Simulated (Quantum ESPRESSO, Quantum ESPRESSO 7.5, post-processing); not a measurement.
# 1T-SnS2, 3 layers, AA stacking: a series in the field along the normal

Aim: how the results for 1T-SnS2, 3 layers, AA stacking change with the field along the normal.

Main program and level: Quantum ESPRESSO 7.5; plane-wave DFT, PBE, GBRV ultrasoft pseudopotentials (geometry by pw.x at PBE-D3(BJ), GBRV ultrasoft).

Report form: the programs' logs are mostly left out.

## (1) The structure

The cell holds 9 atoms: 6 S and 3 Sn. Its edges and angles: a = 3.700 Å, b = 3.700 Å, c = 28.846 Å, α = 90.0°, β = 90.0°, γ = 120.0°. It derives from SnS2. Vacuum lies along c.

Set-up: Cell and atoms are relaxed without a field with a D3(BJ) correction and then held. Sawtooth field with dipole correction, 17 Å of vacuum in the starting cell, Fermi-Dirac smearing of 0.002 Ry; bands along a path at each field.

Members -0.05, 0.1, -0.1, 0.2, -0.2, 0.3 and -0.3 took the same steps and show in the table alone.

## (2) Relaxing cell and ions of the reference

What the set-up leaves free in this member is relaxed.

ref.relax.in reads:

```
&control
  prefix = 'ref.relax'
  outdir = './out'
  pseudo_dir = './pseudo'
  nstep = 80
  forc_conv_thr = 0.0004
  calculation = 'vc-relax'
  etot_conv_thr = 1e-06
/
&system
  ibrav = 0
  nat = 9
  ntyp = 2
  ecutwfc = 50
  ecutrho = 250
  vdw_corr = 'grimme-d3'
  dftd3_version = 4
  occupations = 'smearing'
  smearing = 'fd'
  degauss = 0.004
/
&electrons
  conv_thr = 1e-09
  mixing_beta = 0.4
  electron_maxstep = 120
  mixing_mode = 'plain'
/
&ions
/
&cell
  cell_dofree = '2Dxy'
  press_conv_thr = 0.3
/
ATOMIC_SPECIES
  S   32.0600  s_pbe_v1.4.uspp.F.UPF
  Sn  118.7100  sn_pbe_v1.4.uspp.F.UPF
CELL_PARAMETERS angstrom
  3.70000000000000 0.00000000000000 0.00000000000000
  -1.85000000000000 3.20429399400242 0.00000000000000
  0.00000000000000 0.00000000000000 28.84550052795884
ATOMIC_POSITIONS crystal
  S   0.666666666700 0.333333333300 0.294673340536
  Sn  0.000000000000 0.000000000000 0.326136945074
  S   0.333333333300 0.666666666700 0.357600549613
  S   0.666666666700 0.333333333300 0.468536395462
  Sn  0.000000000000 0.000000000000 0.500000000000
  S   0.333333333300 0.666666666700 0.531463604538
  S   0.666666666700 0.333333333300 0.642399450387
  Sn  0.000000000000 0.000000000000 0.673863054926
  S   0.333333333300 0.666666666700 0.705326659464
K_POINTS automatic
  12 12 1 0 0 0
```

Command:

```bash
$ OMP_NUM_THREADS=1 mpirun -n 4 pw.x -nk 4 -in ref.relax.in > ref.relax.out
```

It took 63 min on 4 MPI ranks of Arm Neoverse V1, shared host; peak memory 1.3 GiB; 4.2 h of CPU time.

Step by step (22 of 28):

| step | energy less that of the first step (eV) | largest force (eV/Å) | volume (Å³) |
| --- | --- | --- | --- |
| 1 | 0.0000 | 6.1444 | 341.99 |
| 2 | -6.2923 | 3.2157 | 371.84 |
| 4 | -9.0488 | 0.8351 | 395.47 |
| 5 | -9.3320 | 0.3119 | 394.08 |
| 6 | -9.5910 | 0.1925 | 385.59 |
| 7 | -9.8912 | 0.6135 | 367.71 |
| 9 | -10.1828 | 0.2494 | 343.78 |
| 10 | -10.1880 | 0.2283 | 345.12 |
| 11 | -10.1977 | 0.1927 | 346.23 |
| 13 | -10.2273 | 0.2638 | 347.09 |
| 14 | -10.2514 | 0.2959 | 347.00 |
| 15 | -10.2848 | 0.3235 | 346.44 |
| 16 | -10.3297 | 0.3978 | 345.24 |
| 18 | -10.4507 | 0.6098 | 339.35 |
| 19 | -10.5053 | 0.5915 | 334.95 |
| 20 | -10.5398 | 0.4361 | 332.48 |
| 22 | -10.5681 | 0.0567 | 332.38 |
| 23 | -10.5692 | 0.0161 | 332.84 |
| 24 | -10.5695 | 0.0137 | 332.97 |
| 25 | -10.5696 | 0.0180 | 332.87 |
| 27 | -10.5697 | 0.0030 | 332.61 |
| 28 | -10.5374 | 0.0031 | 332.61 |

| cell as run | before | after | change |
| --- | --- | --- | --- |
| a (Å) | 3.700 | 3.649 | -1.4 % |
| b (Å) | 3.700 | 3.649 | -1.4 % |

The atoms that moved most (Å, along periodic axes as changes of fractional coordinates times the final cell, across vacuum about the mean position):

| atom | dx | dy | dz | length |
| --- | --- | --- | --- | --- |
| S1 | 0.000 | 0.000 | -1.447 | 1.447 |
| S9 | 0.000 | 0.000 | 1.447 | 1.447 |
| Sn8 | 0.000 | 0.000 | 0.865 | 0.865 |
| Sn2 | 0.000 | 0.000 | -0.865 | 0.865 |
| S4 | 0.000 | 0.000 | -0.579 | 0.579 |
| S6 | 0.000 | 0.000 | 0.579 | 0.579 |
| S7 | 0.000 | 0.000 | 0.286 | 0.286 |
| S3 | 0.000 | 0.000 | -0.286 | 0.286 |

 The last row is no step: it is a fresh SCF in the final cell with a new plane-wave basis, +32 meV from the row before, a sign that the cell is biased by the basis (Pulay stress).

This step gave:

- free energy: -8472.9412 eV
- Fermi energy: 2.143 eV

## (3) Ground state, 0 V/Å

The self-consistent run of this member.

Level of this step: plane-wave DFT, PBE, GBRV ultrasoft pseudopotentials (Quantum ESPRESSO 7.5).

m0.scf.in reads:

```
&control
  prefix = 'm0.scf'
  outdir = './out'
  pseudo_dir = './pseudo'
  calculation = 'scf'
  tprnfor = .true.
  tefield = .true.
  dipfield = .true.
/
&system
  ibrav = 0
  nat = 9
  ntyp = 2
  ecutwfc = 40
  ecutrho = 200
  occupations = 'smearing'
  smearing = 'fd'
  degauss = 0.002
  edir = 3
  emaxpos = 0.97
  eopreg = 0.04
  eamp = 0.0
  nbnd = 45
/
&electrons
  conv_thr = 1e-09
  mixing_beta = 0.4
  electron_maxstep = 120
  mixing_mode = 'plain'
/
ATOMIC_SPECIES
  S   32.0600  s_pbe_v1.4.uspp.F.UPF
  Sn  118.7100  sn_pbe_v1.4.uspp.F.UPF
CELL_PARAMETERS angstrom
  3.64889816400000 0.00000000000000 0.00000000000000
  -1.82444908200000 3.16003850600000 0.00000000000000
  0.00000000000000 0.00000000000000 28.84550052800000
ATOMIC_POSITIONS crystal
  S   0.666666666700 0.333333333300 0.244507937000
  Sn  0.000000000000 0.000000000000 0.296142399000
  S   0.333333333300 0.666666666700 0.347692025700
  S   0.666666666700 0.333333333300 0.448455133300
  Sn  0.000000000000 0.000000000000 0.500000000000
  S   0.333333333300 0.666666666700 0.551544866700
  S   0.666666666700 0.333333333300 0.652307974300
  Sn  0.000000000000 0.000000000000 0.703857601000
  S   0.333333333300 0.666666666700 0.755492063000
K_POINTS automatic
  12 12 1 0 0 0
```

Command:

```bash
$ OMP_NUM_THREADS=1 mpirun -n 4 pw.x -nk 4 -in m0.scf.in > m0.scf.out
```

It took 6.3 min on 4 MPI ranks; peak memory 1.3 GiB.

Numbers from this step:

```
free energy                          : -8470.1246 eV
Fermi energy                         : 2.099 eV
dipole along the normal              : -2.08e-5 e·Å
valence top, on the run's zero       : 1.355 eV
conduction bottom, on the run's zero : 2.845 eV
gap by band count                    : 1.490 eV
```

## (4) Potential by pp.x, 0 V/Å

plot_num = 11 writes the bare and Hartree potential, from which vacuum levels or, in a crystal, the mean potential are read.

m0.pot.in reads:

```
&inputpp
  prefix = 'm0.scf'
  outdir = './out'
  filplot = 'm0.pot.dat'
  plot_num = 11
/
```

Command:

```bash
$ OMP_NUM_THREADS=1 mpirun -n 4 pp.x -in m0.pot.in > m0.pot.out
```

Elapsed: 1.1 s, on 4 MPI ranks; peak memory 0.12 GiB; 4.3 s of CPU time.

Read from the output:

- slope of the potential above: 7.40e-5 eV/Å
- upper vacuum line continued to the top atoms, over the valence top: 6.691 eV
- slope of the potential below: -4.00e-5 eV/Å
- lower vacuum line continued to the bottom atoms, over the valence top: 6.691 eV
- vacuum level at the upper face over the valence top of the mesh: 6.691 eV
- vacuum level at the lower face over the valence top of the mesh: 6.691 eV

The potential energy, planar mean oscillates, so the rows of the table below give means over windows of 1 Å about each position, cut where the curve ends. Its maxima inside the range that stand out by 2 % of the span (Å: eV): 7.7: -4.59, 9.3: -4.67, 11.5: 5.82, 13.6: -4.66, 15.2: -4.66, 17.3: 5.82, 19.5: -4.67, 21.1: -4.59. Its minima: 7.2: -8.63, 8.5: -12.3, 9.9: -8.65, 13.0: -8.67, 14.4: -12.3, 15.8: -8.67, 18.9: -8.65, 20.3: -12.3, 21.7: -8.63.

Electrostatic potential energy of an electron, with the sawtooth; zero at the highest filled level of the SCF mesh. Table of potential energy, planar mean by z; means over each step:

z (Å), potential energy, planar mean (eV) and a bar from the least value:
```
        0        6.7 ##############################
        1        6.7 ##############################
        2        6.7 ##############################
        3        6.7 ##############################
        4        6.7 ##############################
        5        6.6 ##############################
        6        4.5 ##########################
        7       -6.2 ######
        8       -7.8 ###
        9       -8.4 ##
       10       -6.7 #####
       11        3.8 #########################
       12        3.5 ########################
       13       -6.7 #####
       14       -8.6 ##
       15       -7.6 ###
       16       -6.1 ######
       17        4.5 ##########################
       18        2.3 ######################
       19       -6.8 #####
       20       -9.5 
       21       -7.0 #####
       22       -5.1 ########
       23        5.3 ############################
       24        6.6 ##############################
       25        6.7 ##############################
       26        6.7 ##############################
       27        6.7 ##############################
       28        6.7 ##############################
```

## (5) Band structure, 0 V/Å

Bands along a path place the edges.

m0.bands.in is the input of step 3 with these lines changed:

```diff
@@ -1,7 +1,6 @@
 &control
-  prefix = 'm0.scf'
+  prefix = 'm0.bands'
   outdir = './out'
   pseudo_dir = './pseudo'
-  calculation = 'scf'
-  tprnfor = .true.
+  calculation = 'bands'
   tefield = .true.
@@ -25,6 +24,6 @@
 &electrons
-  conv_thr = 1e-09
+  conv_thr = 1e-07
   mixing_beta = 0.4
   electron_maxstep = 120
-  mixing_mode = 'plain'
+  mixing_mode = 'local-TF'
 /
@@ -47,3 +46,7 @@
   S   0.333333333300 0.666666666700 0.755492063000
-K_POINTS automatic
-  12 12 1 0 0 0
+K_POINTS crystal_b
+4
+  0.0000000000 0.0000000000 0.0000000000 10
+  0.5000000000 0.0000000000 0.0000000000 10
+  0.3333333333 0.3333333333 0.0000000000 10
+  0.0000000000 0.0000000000 0.0000000000 1
```

Command:

```bash
$ cp -r out/m0.scf.save out/m0.bands.save
$ cp out/m0.scf.xml out/m0.bands.xml
$ OMP_NUM_THREADS=1 mpirun -n 4 pw.x -nk 4 -in m0.bands.in > m0.bands.out
```

Wall time 1.9 min (4 MPI ranks); peak memory 0.58 GiB.

This step gave:

- valence top, on the run's zero: 1.356 eV
- gap by band count: 1.488 eV

Band numbers count within the set of bands kept for display. The electronic bands at the labelled points (eV, zero at the highest filled level of the SCF mesh; v1 is the highest filled band, c1 the lowest empty one):

| point | v4 | v3 | v2 | v1 | c1 | c2 | c3 | c4 |
| --- | --- | --- | --- | --- | --- | --- | --- | --- |
| Γ | -0.14 | -0.14 | -0.11 | -0.11 | 2.14 | 2.58 | 3.02 | 3.81 |
| halfway | -0.26 | -0.17 | -0.14 | -0.05 | 2.32 | 2.55 | 2.75 | 4.78 |
| M | -0.58 | -0.49 | -0.34 | -0.22 | 1.49 | 1.52 | 1.70 | 4.60 |
| halfway | -0.78 | -0.67 | -0.47 | -0.33 | 2.18 | 2.27 | 2.36 | 5.37 |
| K | -0.76 | -0.76 | -0.39 | -0.39 | 2.18 | 2.56 | 2.93 | 5.55 |
| halfway | -0.82 | -0.58 | -0.23 | -0.07 | 2.81 | 2.84 | 2.84 | 5.46 |
| Γ | -0.14 | -0.14 | -0.11 | -0.11 | 2.14 | 2.58 | 3.02 | 3.81 |

Along this path the valence top lies between Γ and M and the conduction bottom at M.

## (6) SCF with pw.x, 0.05 V/Å

m1.scf.in is the input of step 3 with these lines changed:

```diff
@@ -1,3 +1,3 @@
 &control
-  prefix = 'm0.scf'
+  prefix = 'm1.scf'
   outdir = './out'
@@ -21,3 +21,3 @@
   eopreg = 0.04
-  eamp = 0.0
+  eamp = 0.00097235
   nbnd = 45
@@ -29,2 +29,3 @@
   mixing_mode = 'plain'
+  startingpot = 'file'
 /
```

Command:

```bash
$ cp -r out/m0.scf.save out/m1.scf.save
$ OMP_NUM_THREADS=1 mpirun -n 4 pw.x -nk 4 -in m1.scf.in > m1.scf.out
```

Elapsed: 5.4 min, on 4 MPI ranks; peak memory 1.2 GiB; 22 min of CPU time.

This step gave:

| Item | Value |
| --- | --- |
| free energy | -8470.1258 eV |
| Fermi energy | 2.097 eV |
| dipole along the normal | 0.04689 e·Å |
| valence top, on the run's zero | 1.378 eV |
| conduction bottom, on the run's zero | 2.829 eV |
| gap by band count | 1.451 eV |

## (7) Self-consistent run, 0.4 V/Å

m9.scf.in is the input of step 6 with these lines changed:

```diff
@@ -1,3 +1,3 @@
 &control
-  prefix = 'm1.scf'
+  prefix = 'm9.scf'
   outdir = './out'
@@ -21,3 +21,3 @@
   eopreg = 0.04
-  eamp = 0.00097235
+  eamp = 0.00777876
   nbnd = 45
```

Command:

```bash
$ cp -r out/m0.scf.save out/m9.scf.save
$ OMP_NUM_THREADS=1 mpirun -n 4 pw.x -nk 4 -in m9.scf.in > m9.scf.out
```

Elapsed: 12 min, on 4 MPI ranks; peak memory 1.2 GiB; 48 min of CPU time.

Read from the output:

- free energy: -8470.1998 eV
- Fermi energy: 2.17 eV
- dipole along the normal: 0.3760 e·Å
- valence top, on the run's zero: 1.716 eV
- conduction bottom, on the run's zero: 2.591 eV
- gap by band count: 0.8742 eV

## (8) Self-consistent run, -0.4 V/Å

m10.scf.in is the input of step 7 with these lines changed:

```diff
@@ -1,3 +1,3 @@
 &control
-  prefix = 'm9.scf'
+  prefix = 'm10.scf'
   outdir = './out'
@@ -21,3 +21,3 @@
   eopreg = 0.04
-  eamp = 0.00777876
+  eamp = -0.00777876
   nbnd = 45
```

Command:

```bash
$ cp -r out/m0.scf.save out/m10.scf.save
$ OMP_NUM_THREADS=1 mpirun -n 4 pw.x -nk 4 -in m10.scf.in > m10.scf.out
```

Elapsed: 12 min, on 4 MPI ranks; peak memory 1.2 GiB.

Read from the output:

- Fermi energy: 2.057 eV
- dipole along the normal: -0.3759 e·Å
- valence top, on the run's zero: 1.604 eV
- conduction bottom, on the run's zero: 2.478 eV

## (9) The series side by side

The series in one table, energies over the lowest:

| the field along the normal | dipole (e Å) | gap along the path (eV) | upper vacuum line at the top atoms, over the zero (eV) | lower vacuum line at the bottom atoms, over the zero (eV) | energy (eV) |
| --- | --- | --- | --- | --- | --- |
| -0.4 V/Å | -0.3759 | 0.8688 | 6.393 | 6.389 | 0.0000 |
| -0.3 V/Å | -0.2818 | 1.043 | 6.475 | 6.476 | 0.0329 |
| -0.2 V/Å | -0.1878 | 1.216 | 6.56 | 6.561 | 0.0564 |
| -0.1 V/Å | -0.09383 | 1.378 | 6.64 | 6.642 | 0.0704 |
| -0.05 V/Å | -0.04689 | 1.449 | 6.674 | 6.675 | 0.0740 |
| 0 V/Å | -2.082e-05 | 1.488 | 6.691 | 6.691 | 0.0751 |
| 0.05 V/Å | 0.04689 | 1.449 | 6.675 | 6.674 | 0.0740 |
| 0.1 V/Å | 0.09379 | 1.378 | 6.642 | 6.64 | 0.0704 |
| 0.2 V/Å | 0.1878 | 1.216 | 6.561 | 6.56 | 0.0564 |
| 0.3 V/Å | 0.2818 | 1.043 | 6.475 | 6.476 | 0.0329 |
| 0.4 V/Å | 0.376 | 0.8695 | 6.388 | 6.393 | 0.0000 |

## (10) By hand

4πα/A = 180.95 × 0.9380 e Å²/V / 11.531 Å² = 14.72 Å.

In linear response the energy changes by −(p₀ + p)E/2: at 0.2 V/Å, −(-0.0000 + 0.1878) × 0.2/2 = -0.0188 eV; the runs give -0.0188 eV.

## (11) Summary of results

* 4πα/A from the weak fields: 14.72 Å
* gap along the path, at -0.4 V/Å and at 0.4 V/Å: 0.87, 0.87 eV
* upper vacuum line at the top atoms, over the zero, at -0.4 V/Å and at 0.4 V/Å: 6.39, 6.39 eV
* lower vacuum line at the bottom atoms, over the zero, at -0.4 V/Å and at 0.4 V/Å: 6.39, 6.39 eV

In words: The series holds 11 members; 4πα/A from the weak fields: 14.72 Å (PBE, GBRV ultrasoft). The strongest fields leave the weak-field line by 0.2 % of the induced dipole. From -0.4 V/Å to 0.4 V/Å the gap along the path goes from 0.87 to 0.87 eV by way of 1.49 at 0 V/Å. From -0.4 V/Å to 0.4 V/Å the upper vacuum line at the top atoms, over the zero goes from 6.39 to 6.39 eV by way of 6.69 at 0 V/Å. From -0.4 V/Å to 0.4 V/Å the lower vacuum line at the bottom atoms, over the zero goes from 6.39 to 6.39 eV by way of 6.69 at 0 V/Å. Ions are held; semilocal gaps are too small; in strong fields empty levels can belong to the vacuum; one stacking.

[Logs are printed without paths, hosts, clocks, repeated set-up lines and the standing remarks that a program may print on its own settings, such as how far it seeks lower states.]

[Hosts, paths, dates, database ids (printed as entryN), source tags and the programs' standing remarks are cut or masked in the printed files.]

[Maps of the electrostatic potential energy from the unnamed code leave out the sawtooth potential of an applied field or a dipole correction, so their vacuum need not be flat; planar profiles and work functions include it.]
